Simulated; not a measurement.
# TiGe (model cell, started as wurtzite): phonon inputs changed

Wanted: the effect of changed and faulty phonon settings on TiGe (model cell, started as wurtzite).

Calculated with an electronic-structure code; DFT PBE, scalar-relativistic, plane waves, PAW.

The structure was built from a prototype and need not be the compound's stable phase.

**1. The structure**

The structure is hexagonal, space group P6_3/mmc (No. 194). Conventional cell: a = 4.449 Å, b = 4.449 Å, c = 5.064 Å, α = 90.00°, β = 90.00°, γ = 120.00°. Nearest to Ti lie 5 Ge at 2.53 to 2.57 Å. Nearest to Ge lie 5 Ti at 2.53 to 2.57 Å. Farther neighbours are not listed.

**2. Modes at Γ**

The cell comes from relaxations at this level that are not shown. The zone centre comes first: it holds the modes that light can see, as far as symmetry allows. No field response is asked, since the mesh shows no gap.

File input.yaml:

```yaml
crystal:
  lattice:
    - [4.4490299543, 3.2118e-06, 0.0]
    - [-2.2245177587, 3.8529713567, 0.0]
    - [0.0, 0.0, 5.0637889032]
  atoms:
    - { symbol: Ti, position: [0.3333333333, 0.6666666667, -0.0625] }
    - { symbol: Ti, position: [0.6666666667, 0.3333333333, 0.4375] }
    - { symbol: Ge, position: [0.3333333333, 0.6666666667, 0.4375] }
    - { symbol: Ge, position: [0.6666666667, 0.3333333333, 0.9375] }
kpoints:
  mp_grid: { grid: [10, 10, 8] }
hamiltonian:
  xc: pbe
scf:
  occupations: { method: methfessel_paxton, width: 0.15 }
output:
  eigenvalues: true
phonons:
  method: dfpt
```

Launch:

```
$ dft run input.yaml --threads 4 --pin off --max-ram 7168MiB --backend cpu --events-out ev --progress --plain --runs-dir out
```

Numbers of over 12 decimals in the logs are rounded to 6 here.

The program printed:

```text
Engine: dft, x86_64-unknown-linux-gnu
Pseudopotentials: kind: paw
Pseudopotential: Ti, paw, valence charge 12, recommended cutoff 420 eV (normal), Ti.paw
Pseudopotential: Ge, paw, valence charge 14, recommended cutoff 420 eV (normal), Ge.paw
Functional definition: PBE
  parameter kappa = 0.804
  parameter beta = 0.066725
  exchange = pbe_x(kappa = kappa, mu = beta*pi^2/3)
  correlation = pbe_c(beta = beta)
Crystal: 4 atoms, lattice volume = 86.803 Å³
Basis set: ecut = 420 eV, 1727 PW (Γ), exchange–correlation on 60×60×80 points (8 copies of the dense FFT grid, shifted against one another)
Bands: 32, of which v1, the nominal top of the filled ones, is band 26 counted from 1 (25 counted from 0)
Symmetry: 24 space group operations
k-points: 227 of 800 (irreducible under 2 space group operations, time reversal used)
Non-local potential: Ti, projectors of the file, l = 0: 3, l = 1: 2, l = 2: 3, l = 3: 1
Non-local potential: Ge, projectors of the file, l = 0: 2, l = 1: 2, l = 2: 3, l = 3: 1
PAW form: soft (Blöchl's): semilocal exchange-correlation on the pseudo side does not see the compensation charge
PAW one-centre angular grid: Ti, 590 points (default); XC on 64 Gauss nodes
PAW one-centre angular grid: Ge, 590 points (default); XC on 64 Gauss nodes
Initial density: superposition of atomic densities (neutral atoms: chi_scale 0, normalization atom), corrected by the library's trained network
Initial wavefunctions: pseudopotential atomic-orbital guess
Functional: x = pbe(κ = 0.804, μ = 0.219515), c = pbe(β = 0.066725)
SCF iter   1: F=—  HF=-13589.933609 eV  |F-HF|=—  |Δ(HF+E_count)|=         —  Δρ=5.78e-3  dr2=2.70e-2  ethr=1.77e-3  ⟨swp⟩=5.1  Hψ=28599  notcnv=0
preconditioner: auto → LDOS  [insulator: Δε(μ)=0.112 eV  Ē_g=15.999 eV  σ=0.150 eV  W_gap=0.51  n_scr=22 (ndim 8)  ℏωp=23.9 eV  f_vac=0.051  D(μ)=0.76/eV (n_scr^D=2)  ε∞_Penn≈3.2  β→1.0]
SCF iter   2: F=—  HF=-13589.934984 eV  |F-HF|=—  |Δ(HF+E_count)|=   1.37e-3  S|Δr|=    0.00e0  Δρ=6.34e-3  dr2=4.36e-2  ethr=5.20e-5  ⟨swp⟩=2.0  Hψ=16128  notcnv=0  defer=214
SCF iter   3: F=—  HF=-13589.926799 eV  |F-HF|=—  |Δ(HF+E_count)|=   8.19e-3  S|Δr|=    0.00e0  Δρ=2.64e-3  dr2=7.93e-3  ethr=5.20e-5  ⟨swp⟩=2.0  Hψ=13700  notcnv=0  defer=214
SCF iter   4: F=—  HF=-13589.925195 eV  |F-HF|=—  |Δ(HF+E_count)|=   1.60e-3  S|Δr|=    0.00e0  Δρ=4.35e-4  dr2=2.16e-4  ethr=1.52e-5  ⟨swp⟩=2.0  Hψ=8393  notcnv=0  defer=214
SCF iter   5: F=—  HF=-13589.925160 eV  |F-HF|=—  |Δ(HF+E_count)|=   3.48e-5  S|Δr|=    0.00e0  Δρ=2.67e-5  dr2=5.39e-7  ethr=4.16e-7  ⟨swp⟩=2.0  Hψ=8587  notcnv=0  defer=214
SCF iter   6: F=—  HF=-13589.925161 eV  |F-HF|=—  |Δ(HF+E_count)|=   1.10e-6  S|Δr|=    0.00e0  Δρ=1.01e-5  dr2=7.61e-8  ethr=1.04e-9  ⟨swp⟩=2.1  Hψ=13196  notcnv=0  defer=62
SCF iter   7: F=—  HF=-13589.925161 eV  |F-HF|=—  |Δ(HF+E_count)|=   3.51e-8  S|Δr|=    0.00e0  Δρ=2.80e-6  dr2=3.49e-9  ethr=1.46e-10  ⟨swp⟩=2.0  Hψ=11133  notcnv=0  defer=62
SCF iter   8: F=—  HF=-13589.925161 eV  |F-HF|=—  |Δ(HF+E_count)|=  7.64e-10  S|Δr|=    0.00e0  Δρ=2.95e-7  dr2=4.70e-11  ethr=6.71e-12  ⟨swp⟩=2.0  Hψ=11140  notcnv=0  defer=62
SCF iter   9: F=-13589.925161 eV  HF=-13589.925161 eV  |F-HF|=1.82e-12  |Δ(HF+E_count)|=  7.28e-12  S|Δr|=    0.00e0  Δρ=5.55e-8  dr2=2.18e-12  ethr=1.00e-12  ⟨swp⟩=7.9  Hψ=31978  notcnv=0
the search or the solves at the SCF's close seem to have found levels that the self-consistency loop had missed (the run counts 4). By its estimate they hold under 1e-12 electrons; where the run keeps them, the occupations were computed again with them
SCF 1 converged in 9 iterations: F = -13589.925161 eV  dr2 = 2.18e-12
  greatest PAW one-centre occupation: 0.999 electrons in one spin orbital (limit 2), on the Ti atom at site 1 (counted from 0), in its partial waves of l = 0
DFPT response loops at Γ: preconditioner auto → Kerker (q_TF=auto, 2.505 Å⁻¹) (partly filled bands, converged f_vac=0.052); β = 1.00, the filter's whole step (`scf.mixing.beta` (0.50) is not read by the response loops under this deck's `scf.mixing.preconditioner`; to damp them name `kerker` or `kerker_dos`, under which they read `scf.mixing.beta`, and type it under 1.00, their step now; both keys bind the ground state too); Broyden in place of MSR1
SCF converged after 9 iterations
Stability not checked: this state was not tested for a lower state beside it, because cold or Methfessel-Paxton smearing, or corrected tetrahedra, fill the levels in a way that the test cannot read (fill_not_monotonic; see scf.lower_state_search)
Free energy (F): -13589.925161 eV
Harris-Foulkes:  -13589.925161 eV  (|F-HF|=1.82e-12)
Internal energy: -13589.927008 eV  (E = F + TS)
E sigma→0 (E₀):  -13589.925623 eV
Entropy (-TS):   0.001847 eV (0.462 meV/atom)
Fermi energy:    8.947514 eV
--- Per-component energies (eV) ---
  E_band       = -681.906477
  E_kinetic    = 766.878933
  E_local      = -7117.401223  (includes V_loc(G=0)·N_el)
  E_nonlocal   = 853.069399
  E_hartree    = 3076.831190
  E_xc         = -346.274685
  E_vxc        = -373.268041  (∫ρ·V_xc dr)
  E_paw        = -6133.304628  (= ΣΔE_a)
  E_vpaw       = -964.849000  (= ΣTr[D̂ρ^β])
  E_aug_tail   = 0.000997  (compensation charges beyond the density's cutoff)
  E_ewald      = -4689.726991
  E_smearing   = 0.001847  (= −TS)
  E_closure    = -0.000000  (closes the sum)
  Σ components = -13589.925161   (vs F -13589.925161, Δ=0.00e0)
--- Band table (eV; the first three rows and the last of 227) ---
  k-point 0: bands = [... 22 lower, 7.2442, 7.7317, 7.7317, 9.2048, 9.2048, 9.8159, 10.5498, 10.5498, ... 2 higher]
  k-point 1: bands = [... 22 lower, 7.2200, 7.6351, 7.6351, 9.3514, 9.3514, 9.5210, 10.5817, 10.5817, ... 2 higher]
  k-point 2: bands = [... 22 lower, 7.1692, 7.4413, 7.4413, 8.7574, 9.6847, 9.6847, 10.6221, 10.6221, ... 2 higher]
  k-point 226: bands = [... 22 lower, 7.4593, 7.7529, 8.2713, 8.3771, 9.3780, 9.4984, 10.1876, 10.3482, ... 2 higher]
--- Phonons (Γ-DFPT): 4 representative perturbations + reference, on 227 of 800 k-points (Σ response iterations 13) ---
  k mesh reduced under 2 symmetry operations, with k and −k counted as one. Each operation leaves every solved perturbation unchanged. A smaller set is not used because it would not reduce the number of displacements times k-points to solve
  ASR residual: 6.715e-5 → 0.000e0 eV/Å²; symmetrization residual: 2.260e-4 eV/Å²
  ASR residual per site (eV/Å²): 6.72e-5 6.72e-5 4.87e-5 4.87e-5
  Γ frequencies (cm⁻¹): 0.00 0.00 0.00 103.18 121.68 121.68 250.28 250.28 260.97 260.97 294.90 315.40
  non-analytic LO–TO correction: not included (Born effective charges unavailable; polar crystals: no LO–TO splitting at Γ)
```

Elapsed: 34 s, on 4 threads of AMD EPYC 9R45, shared host; peak memory 2.4 GiB; 2.1 min of CPU time.

This step gave:

```
volume per atom                                         : 21.70 Å³
gap on the k-mesh                                       : 0 eV
sum-rule residual before enforcement                    : 6.72e-5 eV/Å²
point group                                             : 6/mmm
highest optical mode at the zone centre (no LO-TO term) : 315.4 cm⁻¹
lowest optical zone-centre mode                         : 103.2 cm⁻¹
```

Patterns of degenerate modes are one choice out of their space. Modes at Γ, with each element's share of the kinetic energy:

```tsv
mode	frequency (cm⁻¹)	symmetry	Ti %	Ge %
1	0.0	acoustic	40	60
2	0.0	acoustic	40	60
3	0.0	acoustic	40	60
4	103.2	B1g	40	60
5	121.7	E2g	32	68
6	121.7	E2g	32	68
7	250.3	E2g	68	32
8	250.3	E2g	68	32
9	261.0	E1u	60	40
10	261.0	E1u	60	40
11	294.9	A2u	60	40
12	315.4	B1g	60	40
```

Displacements in mode 4 (103.2 cm⁻¹), the largest set to 1:
```
Ti1  0.00  0.00  1.00
Ti2  0.00  0.00 -1.00
Ge3  0.00  0.00  1.00
Ge4  0.00  0.00 -1.00
```

Displacements in mode 6 (121.7 cm⁻¹), the largest set to 1:
```
Ti1  0.47  0.84  0.00
Ti2 -0.47 -0.84  0.00
Ge3 -0.56 -1.00  0.00
Ge4  0.56  1.00  0.00
```

Before it was imposed, the acoustic sum rule was missed by 6.7e-5 eV/Å². Small misses are needed for a sound result but don't prove that mesh and cutoff are converged. The lowest optical mode is real, 103 cm⁻¹.

**3. The dispersion**

Stability and thermal properties need the whole zone. Linear response on a 2×2×2 q mesh gives force constants as far as a supercell of that size would.

input.yaml: that of step 2 with these lines changed.

```diff
@@ -20 +20,9 @@
   method: dfpt
+  qmesh: [2, 2, 2]
+  temperatures: { t_max: 1000, t_step: 50 }
+  qpath:
+    path:
+      - [[0.0, 0.0, 0.0], [0.5, 0.0, 0.0], [0.33333333, 0.33333333, 0.0], [0.0, 0.0, 0.0], [0.0, 0.0, 0.5], [0.5, 0.0, 0.5], [0.33333333, 0.33333333, 0.5], [0.0, 0.0, 0.5]]
+      - [[0.5, 0.0, 0.5], [0.5, 0.0, 0.0]]
+      - [[0.33333333, 0.33333333, 0.5], [0.33333333, 0.33333333, 0.0]]
+    npoints: 10
```

The program printed:

```text
Warning: phonons: the dynamical matrix that this run interpolates holds no multipole term above the dipole-dipole one, and a site of this crystal is no centre of inversion, so its interpolated transverse optical and acoustic branches and sound speeds can stay off near Gamma, and the density of states and the thermodynamics with them. What a run solves at a wave vector of phonons.qpoints, Gamma apart, where the deck admits one, is free of this, and under fd what a larger phonons.supercell samples
[...]
Crystal: 4 atoms, lattice volume = 86.803 Å³
Basis set: ecut = 420 eV, 1727 PW (Γ), exchange–correlation on 60×60×80 points (8 copies of the dense FFT grid, shifted against one another)
Bands: 32, of which v1, the nominal top of the filled ones, is band 26 counted from 1 (25 counted from 0)
Symmetry: 24 space group operations
k-points: 70 of 800
[...]
SCF iter   1: F=—  HF=-13589.933620 eV  |F-HF|=—  |Δ(HF+E_count)|=         —  Δρ=5.78e-3  dr2=2.70e-2  ethr=1.77e-3  ⟨swp⟩=5.1  Hψ=8851  notcnv=0
[...]
SCF iter   9: F=-13589.925161 eV  HF=-13589.925161 eV  |F-HF|=3.64e-12  |Δ(HF+E_count)|=  7.28e-12  S|Δr|=    0.00e0  Δρ=5.83e-8  dr2=2.40e-12  ethr=1.00e-12  ⟨swp⟩=7.7  Hψ=9857  notcnv=0
[...]
SCF 1 converged in 9 iterations: F = -13589.925161 eV  dr2 = 2.40e-12
[...]
iter 1 solved again at ethr=5.49e-8 eV; its pass at ethr=3.10e-3 eV (dr2=2.85e-5 eV) is discarded
SCF iter   1: F=—  HF=-13589.925161 eV  |F-HF|=—  |Δ(HF+E_count)|=         —  Δρ=3.25e-7  dr2=5.62e-11  ethr=5.49e-8  ⟨swp⟩=3.2  Hψ=13866  notcnv=0
eigensolver tolerance schedule: the retry pair's looser diagonalisation over-reported the residual by 507501.37 of it (diagonalisation noise at an unbounded share of the residual, at the tolerance the schedule requests for it); recorded, not acted on — ethr = c·dr2/N_el stays at c = 1.0e-1
[...]
SCF iter   2: F=—  HF=-13589.925161 eV  |F-HF|=—  |Δ(HF+E_count)|=   2.44e-7  S|Δr|=    0.00e0  Δρ=4.20e-7  dr2=1.21e-10  ethr=1.00e-12  ⟨swp⟩=3.6  Hψ=5407  notcnv=0
[...]
SCF iter   4: F=-13589.925161 eV  HF=-13589.925161 eV  |F-HF|=5.46e-12  |Δ(HF+E_count)|=  1.82e-12  S|Δr|=    0.00e0  Δρ=1.28e-7  dr2=9.18e-12  ethr=1.00e-12  ⟨swp⟩=2.6  Hψ=4762  notcnv=0
SCF 2 converged in 4 iterations: F = -13589.925161 eV  dr2 = 9.18e-12
phonons: the bands overlap, so this run is a metal and interpolates without the dipole-dipole term. If the crystal is really an insulator or semiconductor, its LO-TO splitting is missing
NSCF: frozen V_eff on 70 k-points
[...]
DFPT response loops at q = (0, 0, 0) (fractional): preconditioner auto → Kerker (q_TF=auto, 2.505 Å⁻¹) (partly filled bands, converged f_vac=0.052); β = 1.00, the filter's whole step (`scf.mixing.beta` (0.50) is not read by the response loops under this deck's `scf.mixing.preconditioner`; to damp them name `kerker` or `kerker_dos`, under which they read `scf.mixing.beta`, and type it under 1.00, their step now; both keys bind the ground state too); Broyden in place of MSR1
[...]
SCF converged after 9 iterations
[...]
Free energy (F): -13589.925161 eV
[...]
Internal energy: -13589.927008 eV  (E = F + TS)
E sigma→0 (E₀):  -13589.925623 eV
Entropy (-TS):   0.001847 eV (0.462 meV/atom)
Fermi energy:    8.947515 eV
[...]
--- Band table (eV; the first three rows and the last of 70) ---
  k-point 0: bands = [... 22 lower, 7.2442, 7.7317, 7.7317, 9.2048, 9.2048, 9.8159, 10.5498, 10.5498, ... 2 higher]
  k-point 1: bands = [... 22 lower, 7.2200, 7.6351, 7.6351, 9.3514, 9.3514, 9.5210, 10.5817, 10.5817, ... 2 higher]
  k-point 2: bands = [... 22 lower, 7.1692, 7.4413, 7.4413, 8.7574, 9.6847, 9.6847, 10.6221, 10.6221, ... 2 higher]
  k-point 69: bands = [... 22 lower, 6.9968, 6.9968, 8.1771, 8.1771, 9.4246, 9.4246, 10.4392, 10.4392, ... 2 higher]
--- Phonons (Γ-DFPT): 4 representative perturbations + reference (Σ response iterations 13) ---
  ASR residual: 6.059e-5 → 0.000e0 eV/Å²; symmetrization residual: 1.334e-5 eV/Å²
  ASR residual per site (eV/Å²): 6.06e-5 6.06e-5 3.10e-5 3.10e-5
[...]
--- Phonons (arbitrary-q DFPT): 4 irreducible q on the 2×2×2 mesh ---
  q = [0.0000, 0.0000, 0.0000] (star 1, of the zone-centre solve; hermiticity 2.48e-6, symmetrization 1.24e-7): -0.00 -0.00 0.00 103.18 121.68 121.68 250.27 250.27 260.97 260.97 294.90 315.40
  q = [0.0000, 0.0000, -0.5000] (star 1, 4 solved perturbations in 660 linear systems a pass and spin channel, the states on 260 of 800 k-point pairs; hermiticity 2.11e-6, symmetrization 1.50e-6): 72.72 72.72 72.72 72.72 211.57 211.57 253.92 253.92 253.92 253.92 259.03 259.03
[...]
sum rule: each row above includes the acoustic sum rule's correction from the zone centre's row sums; it moved no ω² by more than (0.59 cm⁻¹)²
  mesh force constants: q→R imaginary residual 2.90e-17; ASR residual 6.059e-5 → 0.000e0 eV/Å²; symmetrization residual 7.105e-15 eV/Å²
  interpolated dispersion: 93 rows × 12 modes
  density of states and harmonic sums: on the 16×16×12 q-mesh, interpolated from the force constants of a 2×2×2 supercell (no non-analytic term)
  largest difference from the sums on the solved wave vectors: F 6.36e-2 eV, S 9.58e-5 and C_V 3.22e-5 eV/K
  zero-point energy: 0.142749 eV/cell   skipped modes (ω ≤ 0): 3   left out of the sums: 8.14e-5 of the cell's modes: C_V's classical limit lies that fraction below 3 k_B per atom; for a crystal, a wire or a layer, F and S can be off by more, and a phonons.interpolated_qmesh denser along its periods is the remedy for the sampling
```

Wall time 2.3 min (4 threads); peak memory 2.1 GiB; 8.6 min of CPU time.

Numbers from this step:

```
sum-rule residual before enforcement                    : 6.06e-5 eV/Å²
lowest frequency on the path                            : 0 cm⁻¹
highest frequency on the path or at a solved wavevector : 318.3 cm⁻¹
mean frequency                                          : 191.9 cm⁻¹
Debye temperature (second moment)                       : 388 K
logarithmic mean frequency                              : 166.8 cm⁻¹
lowest mode on the q mesh (acoustic modes at Γ apart)   : 20.4 cm⁻¹
zero-point energy per atom                              : 35.69 meV
heat capacity at 300 K                                  : 23.00 J/(mol atoms K)
vibrational entropy at 300 K                            : 31.51 J/(mol atoms K)
```

Frequencies (cm⁻¹) solved at each irreducible wavevector; negative means imaginary. Frequencies by wavevector, by row:

```tsv
q in reciprocal lattice units	star	mode 1	mode 2	mode 3	mode 4	mode 10	mode 11	mode 12
0 0 0	1	0	0	0	103.2	261	294.9	315.4
0 0 -0.5	1	72.7	72.7	72.7	72.7	253.9	259	259
0 -0.5 0	3	20.4	62.9	89.4	119.2	271.9	314.1	318.3
0 -0.5 -0.5	3	74.1	74.1	159.8	159.8	264.7	271.9	271.9
```

Symmetry leaves 4 wavevectors to solve. The lowest mode among them, the acoustic zeros apart, lies at q = (0, -0.5, 0) and is real, 20.4 cm⁻¹.

(Part 1 of 2 ends here.)

[Logs are printed without paths, hosts, clocks, repeated set-up lines and the standing remarks that a program may print on its own settings, such as how far it seeks lower states.]

[Hosts, paths, dates, database ids (printed as entryN), source tags and the programs' standing remarks are cut or masked in the printed files.]
